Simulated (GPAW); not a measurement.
# Calculated records

**Se K ELNES/XANES of zinc-blende (ZnSe)₁₋ₓ(BeSe)ₓ at x = 0.25 from DFT**

The cell holds 16 atoms: 6 Zn, 8 Se and 2 Be. Its edges and angles: a = 7.829 Å, b = 7.829 Å, c = 7.829 Å, α = 60.0°, β = 60.0°, γ = 60.0°. 16-atom zinc-blende cell, 2 of 8 Zn sites taken by Be at random, lattice constants typed for the ends and interpolated (Vegard), atoms relaxed.

| Item | Value |
| --- | --- |
| method | X-ray absorption from dipole matrix elements to empty bands, plane-wave PAW LDA (and 2 further levels or steps) |
| program | GPAW 26.7.0 |
| settings of one run | absorber element Se, edge K, core hole XCH, cutoff 400 eV, 3×3×3 k-mesh, smearing width 0.04 eV, charge keyword -1 e, hole distance 7.829 Å, k mesh spectrum 4×4×4, empty bands 174, core width tabulated 2.33 eV |
| cost | 6 runs, 40 min in all on 4 MPI ranks of Arm Neoverse N1, shared host (the runs of this entry) |
| absorber and edge | Se K, atom 4 of the ground-state input (counted from 1) |
| surroundings | 1 Be at 2.28 Å and 3 Zn at 2.43 Å (distorted tetrahedral) |
| highest intensity below 24 eV | 4.6 eV above the zero, height 1.53 |

The Se K edge of atom 4, with 1 Be at 2.28 Å and 3 Zn at 2.43 Å (distorted tetrahedral), has its highest intensity of the first 24 eV at 4.6 eV above the zero, 1.5 times the mean level of the first 20 eV (Gaussian full width 2.33 eV up to 4 eV, rising linearly to 3.5 eV at 25 eV). The script folds with a Gaussian, whereas the core hole's own line is a Lorentzian, so the onset is too steep and the first peak too high.

[Hosts, paths, dates, database ids (printed as entryN), source tags and the programs' standing remarks are cut or masked in the printed files.]

[Lists of maxima count a maximum above −3 eV only where it reaches 4 % of the highest in the window and stands out from its surroundings by 2 % of it (1.5 % where it reaches 55 %); shoulders and weaker maxima are passed over, and of the rest the first, up to two pre-edge ones and the few strongest are named.]
